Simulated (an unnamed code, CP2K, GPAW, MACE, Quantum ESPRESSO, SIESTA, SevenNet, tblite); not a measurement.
## Coherent Mg-rich inclusion in Li2O (96 atoms) in other programs, against a plane-wave reference

How near do other programs and methods come to a plane-wave reference for coherent Mg-rich inclusion in Li2O (96 atoms)? A plane-wave run serves as the reference.

Program: Quantum ESPRESSO 7.5. Level of theory: Kohn-Sham DFT, PBE, SSSP efficiency 1.3.0 pseudopotentials, plane waves. Results are calculated unless marked as measured.

## Step 1: The structure

The cell holds 96 atoms: 32 O, 56 Li and 8 Mg. Its edges and angles: a = 9.220 Å, b = 9.220 Å, c = 9.220 Å, α = 90.0°, β = 90.0°, γ = 90.0°. It derives from Li2O (fluorite-type), repeated 2×2×2. Antifluorite-type Li2O (a = 4.61 Å), 2 x 2 x 2 conventional cells, Li replaced by Mg within 3.22 Å of the centre; not relaxed, displaced by a Gaussian of 0.02 Å. Then every atom was moved at random, 0.03 Å r.m.s. a Cartesian component. Nearest the centre at fractional (0.515, 0.517, 0.522): O85 at 0.33 Å, Mg86 at 1.65 Å, Mg42 at 1.87 Å, Mg69 at 1.88 Å, Mg84 at 1.97 Å, Mg23 at 2.08 Å, Mg53 at 2.15 Å, Mg32 at 2.16 Å.

## Step 2: Plane-wave reference

Input file pw.in:

```
&control
  calculation = 'scf'
  pseudo_dir = './pseudo'
  outdir = './tmp'
  disk_io = 'none'
  tprnfor = .true.
  tstress = .true.
/
&system
  ibrav = 0
  nat = 96
  ntyp = 3
  ecutwfc = 60
  ecutrho = 480
  nosym = .true.
  occupations = 'smearing'
  smearing = 'fd'
  degauss = 0.003675
/
&electrons
  conv_thr = 4.8e-07
  electron_maxstep = 100
  mixing_beta = 0.2
  mixing_mode = 'local-TF'
  diagonalization = 'david'
/
ATOMIC_SPECIES
O 15.999 O.upf
Li 6.940 Li.upf
Mg 24.305 Mg.upf
CELL_PARAMETERS angstrom
9.22000 0.00000 0.00000
0.00000 9.22000 0.00000
0.00000 0.00000 9.22000
ATOMIC_POSITIONS crystal
O 0.99982 0.00455 0.00121
Li 0.11906 0.12840 0.12336
Mg 0.38053 0.37248 0.37750
O 0.00307 0.24950 0.25231
Li 0.12459 0.38744 0.37819
Li 0.37042 0.12392 0.12271
O 0.24622 0.00164 0.24848
Li 0.37921 0.12841 0.37374
Li 0.12915 0.38001 0.12714
O 0.24639 0.24949 0.00594
Li 0.37278 0.37658 0.11651
Li 0.13287 0.12764 0.37055
[... 80 atom lines left out ...]
Li 0.62107 0.86399 0.62827
O 0.75593 0.75167 0.50479
Li 0.87323 0.87955 0.62011
Li 0.62118 0.62680 0.87906
K_POINTS gamma
```

On the command line:

```bash
$ OMP_NUM_THREADS=1 mpirun -np 4 pw.x -in pw.in > output.txt
```

What it wrote:

```text
Program PWSCF
     gamma-point specific algorithms are used
     one sub-group per band group will be used
     scalapack distributed-memory algorithm (size of sub-group:  2*  2 procs)
     Parallelization info
     sticks:   dense  smooth     PW     G-vecs:    dense   smooth      PW
     Min        2896    1444    363               234856    83018   10437
     Max        2897    1448    366               234857    83020   10440
     Sum       11585    5785   1457               939425   332077   41755
     bravais-lattice index     =            0
     lattice parameter (alat)  =      17.4233  a.u.
     unit-cell volume          =    5289.1924 (a.u.)^3
     number of atoms/cell      =           96
     number of atomic types    =            3
[... lines left out ...]
     number of k points=     1  Fermi-Dirac smearing, width (Ry)=  0.0037
[... lines left out ...]
     total energy              =   -2421.75230650 Ry
[... lines left out ...]
     total energy              =   -2417.23129852 Ry
[... lines left out ...]
     total energy              =   -2419.04098529 Ry
[... lines left out ...]
     c_bands:  2 eigenvalues not converged
[... lines left out ...]
     c_bands:  3 eigenvalues not converged
[... lines left out ...]
     total energy              =   -2419.05765458 Ry
[... lines left out ...]
     total energy              =   -2419.05765446 Ry
[... lines left out ...]
   -39.7241 -39.6634 -39.5547 -39.5497 -39.5330 -39.5243 -39.5111 -39.4744
   -39.4518 -39.4372 -39.4290 -39.3974 -39.3888 -39.3813 -39.3770 -39.3747
   -39.3535 -39.3441 -39.3046 -39.3028 -39.2956 -39.2609 -39.2474 -39.2312
[...]
11.2208  11.3502  11.3740  11.4835  11.6943  11.8076  11.9242  11.9836
    12.0915  12.5365  12.5445  12.5718  12.7866  12.8702  12.9778  13.2054
    13.2473  13.2720
     the Fermi energy is     8.0265 ev
!    total energy              =   -2419.05765438 Ry
     estimated scf accuracy    <       0.00000028 Ry
     smearing contrib. (-TS)   =      -0.00293826 Ry
     internal energy E=F+TS    =   -2419.05471612 Ry
     The total energy is F=E-TS. E is the sum of the following terms:
     one-electron contribution =    -740.28019000 Ry
     hartree contribution      =     480.02179506 Ry
     xc contribution           =    -451.93423329 Ry
     ewald contribution        =   -1151.64347538 Ry
     one-center paw contrib.   =    -555.21861253 Ry
     convergence has been achieved in  19 iterations
     Forces acting on atoms (cartesian axes, Ry/au):
     atom    1 type  1   force =    -0.00774123   -0.01347900   -0.00698087
     atom    2 type  2   force =     0.00611804   -0.00323140    0.00522799
     atom    3 type  3   force =    -0.10238176   -0.06158049   -0.09431929
[...]
atom   95 type  2   force =     0.00592235   -0.00689577    0.01542579
     atom   96 type  2   force =     0.00330361   -0.00351937    0.02088391
     Total force =     0.491416     Total SCF correction =     0.001167
     Computing stress (Cartesian axis) and pressure
          total   stress  (Ry/bohr**3)                   (kbar)     P=      125.42
   0.00087283   0.00000062  -0.00000573          128.40        0.09       -0.84
   0.00000062   0.00084670   0.00000357            0.09      124.55        0.53
  -0.00000573   0.00000357   0.00083822           -0.84        0.53      123.31
     Message from routine punch:
     Nothing written, as per user request (disk_io='none')
```

Wall time 1.9 min (4 MPI ranks of Arm Neoverse V1, shared host); peak memory 2.2 GiB; 7.6 min of CPU time.

Banners, paths, timers and routine set-up lines are dropped from the logs unmarked, and long logs keep their key lines alone; longer cuts are marked.

Numbers from this run:

```
r.m.s. force component : 0.7445 eV/Å
longest force          : 3.951 eV/Å
pressure               : 12.54 GPa
```

## Step 3: The ladder

The programs:
- CP2K 2026.2: Gaussian basis with GTH pseudopotentials and a plane-wave density; labels give functional, basis (MOLOPT sets; SR short-range, UZH the newer set with its own potentials), grid cutoff/relative cutoff and solver (OT: orbital transformation; TRS4, TC2, SIGN: linear-scaling purification with its sparsity filter), or its built-in tight binding.
- GPAW 26.7.0: PAW with atomic orbitals (LCAO), plane waves or a real-space grid of spacing h.
- MACE: machine-learned potential, published weights.
- Quantum ESPRESSO 7.5: plane waves; labels (QE) give functional, pseudopotential set and cutoffs of waves/density.
- SIESTA 5.4.2: numerical atomic orbitals, whose automatically made sets are far from complete, with PseudoDojo norm-conserving potentials that we converted to its format (checked against plane waves on the same files for H, C, O, Si, Ge and Ca alone); labels give functional, basis size, energy shift and mesh cutoff.
- SevenNet: machine-learned potential, published weights.
- tblite 0.8.0: extended tight binding, driven from Python.

All use the same cell and atoms; the electronic-structure runs use the same k-mesh, and an electronic temperature of 580 K (0.05 eV) where levels are smeared.

Differences are against the plane-wave reference, forces as r.m.s. over components; share is that over the reference's r.m.s. force, slope the least-squares factor from reference forces to these. Total energies of different programs have different zeros and aren't compared.

```
                                                          run  Δ force, r.m.s. (meV/Å)  share (%)  slope  Δ pressure (GPa)  cores  CPU time  memory (GiB)
                                                    reference                        -          -      -                 -      4   7.6 min           2.2
              CP2K PBE, DZVP-UZH, 1200/60 Ry, diagonalisation                      142       19.0  1.083              3.39      4         -             -
CP2K PBE, SZV-MOLOPT-SR, 1200/60 Ry, diagonalisation (coarse)                      414       55.6  1.398              26.3      2         -             -
                                 GPAW PBE, LCAO dzp, h 0.18 Å                     98.6       13.2  1.035                 -      2         -             -
                        GPAW PBE, LCAO dzp, h 0.22 Å (coarse)                      127       17.0  1.012                 -      1         -             -
                    GPAW PBE, LCAO sz(dzp), h 0.18 Å (coarse)                      345       46.3  0.935                 -      1         -             -
                   GPAW PBE, LCAO szp(dzp), h 0.18 Å (coarse)                      318       42.8  0.970                 -      1         -             -
                                  MACE MP-0b2 small potential                      317       42.6  1.013             -1.01      1         -             -
                                  QE PBE, gbrv-1.5, 40/200 Ry                     8.20       1.10  0.992             0.227      2     5 min          0.85
            QE PBE, sssp-1.3.0-efficiency, 30/240 Ry (coarse)                     13.7       1.84  1.008             -28.6      2   2.7 min          0.82
          SIESTA PBE, DZ, shift 0.01 Ry, mesh 500 Ry (coarse)                      230       30.9  1.201            -0.372      2         -             -
                  SIESTA PBE, DZP, shift 0.01 Ry, mesh 500 Ry                     60.3       8.09  1.074            -0.176      4         -             -
                  SIESTA PBE, DZP, shift 0.01 Ry, mesh 700 Ry                     58.9       7.92  1.072            -0.182      4         -             -
         SIESTA PBE, SZP, shift 0.01 Ry, mesh 500 Ry (coarse)                      132       17.7  1.158            -0.817      2         -             -
                                         SevenNet 0 potential                      314       42.2  1.192              3.05      1         -             -
                                      SevenNet l3i5 potential                      252       33.8  1.010              2.00      1         -             -
                                              tblite GFN1-xTB                      354       47.5  1.214              31.5      1         -             -
```

Rows marked coarse were listed beforehand as settings not expected to be converged; some can still land near the reference.

CPU time is summed over cores on a shared host, where runs went side by side, so it is rough. Memory under MPI is the largest rank's times the ranks.

Left out of the table, since they converged to an unphysical state: CP2K GFN1-xTB, diagonalisation (forces off by up to 8.9 eV/Å).

Mean charges by element (e), by run and scheme:

```
                                            run     scheme      O     Li     Mg
CP2K PBE, DZVP-UZH, 1200/60 Ry, diagonalisation   Mulliken  -1.12  +0.57  +0.50
CP2K PBE, DZVP-UZH, 1200/60 Ry, diagonalisation  Hirshfeld  -0.37  +0.16  +0.34
    SIESTA PBE, DZP, shift 0.01 Ry, mesh 500 Ry  Hirshfeld  -0.28  +0.11  +0.34
    SIESTA PBE, DZP, shift 0.01 Ry, mesh 700 Ry  Hirshfeld  -0.28  +0.11  +0.34
                                tblite GFN1-xTB   Mulliken  -0.64  +0.27  +0.70
```

Within one program, basis, potentials and functional, energies share a zero. Each run against its twin at the usual cutoff or grid and solver:

```
                                        run                              twin  Δ energy (meV/atom)  Δ force, r.m.s. (meV/Å)         CPU time over the twin's
               GPAW PBE, LCAO dzp, h 0.22 Å                LCAO dzp, h 0.18 Å                  119                     88.1                                -
   QE PBE, sssp-1.3.0-efficiency, 30/240 Ry  sssp-1.3.0-efficiency, 60/480 Ry                  276                     13.7  0.36 (this twin ran on 4 cores)
SIESTA PBE, DZP, shift 0.01 Ry, mesh 700 Ry   DZP, shift 0.01 Ry, mesh 500 Ry                0.140                     4.16                                -
```

## Step 4: Outcome

| Quantity | Value |
| --- | --- |
| reference r.m.s. force component | 0.745 eV/Å |
| nearest in forces | QE PBE, gbrv-1.5, 40/200 Ry, 1.1 % |
| farthest in forces | CP2K PBE, SZV-MOLOPT-SR, 1200/60 Ry, diagonalisation (coarse), 56 % |

What this shows: PBE on plane waves or a grid with other potentials, cutoffs or grids, coarse settings apart, differs from the reference by 1.1 % (QE PBE, gbrv-1.5, 40/200 Ry) of the r.m.s. force; this holds the reference's own error, so differences of a few per cent don't tell which side is nearer the exact PBE result. The PBE runs in local orbitals, coarse settings apart, differ by 7.9 % (SIESTA PBE, DZP, shift 0.01 Ry, mesh 700 Ry) to 19 % (CP2K PBE, DZVP-UZH, 1200/60 Ry, diagonalisation); basis, grid and potentials can all enter. Tight binding differs by 47 % (tblite GFN1-xTB); it is another model, with fitted parameters of its own, and the xTB methods hold dispersion. Machine-learned potentials differ by 34 % (SevenNet l3i5 potential) to 43 % (MACE MP-0b2 small potential); they were trained on other programs' data. Runs with settings chosen to be coarse differ by 1.8 % (QE PBE, sssp-1.3.0-efficiency, 30/240 Ry) to 56 % (CP2K PBE, SZV-MOLOPT-SR, 1200/60 Ry, diagonalisation), their programs' other errors included. QE PBE, sssp-1.3.0-efficiency, 30/240 Ry: 1.8 % in 2.7 min against 7.6 min; its pressure misses by -28.6 GPa. CP2K PBE, SZV-MOLOPT-SR, 1200/60 Ry, diagonalisation stiffens the forces by a factor of 1.40 while following their directions (correlation 0.963); the slopes of the 2 CP2K runs lie between 1.08 and 1.40; the difference isn't even, but is largest on one element. In pressure, QE PBE, sssp-1.3.0-efficiency, 30/240 Ry misses by -28.6 GPa, at the same functional; a cutoff this low leaves a large Pulay stress. Charges hang on model, scheme and program or settings: among these rows the mean for O runs from -1.12 to -0.28 e. Periodic xTB results under one method name differ between programs and library versions. The potentials hold different valence shells: 376 electrons in the reference, 440 in CP2K with SZV-MOLOPT-SR, 328 in GPAW, 440 in SIESTA and 440 in Quantum ESPRESSO with GBRV; this bears on differences. The reference's pressure holds the uncorrected Pulay stress of its 60 Ry basis, so small pressure differences, and their order, may be the reference's own error. Machine-learned potentials mimic data converged in k, so the reference's own k-point error enters their differences. The reference's pressure of 13 GPa says that the cell would expand at this level of theory. The electronic-structure runs sample only Γ, in a cell whose shortest periodic width is 9 Å.

[Also dropped from logs without a mark: logging warnings of Python, and SIESTA's first energy breakdown and zero terms.]

[Logs are printed without paths, hosts, clocks, repeated set-up lines and the standing remarks that a program may print on its own settings, such as how far it seeks lower states.]

[Hosts, paths, dates, database ids (printed as entryN), source tags and the programs' standing remarks are cut or masked in the printed files.]
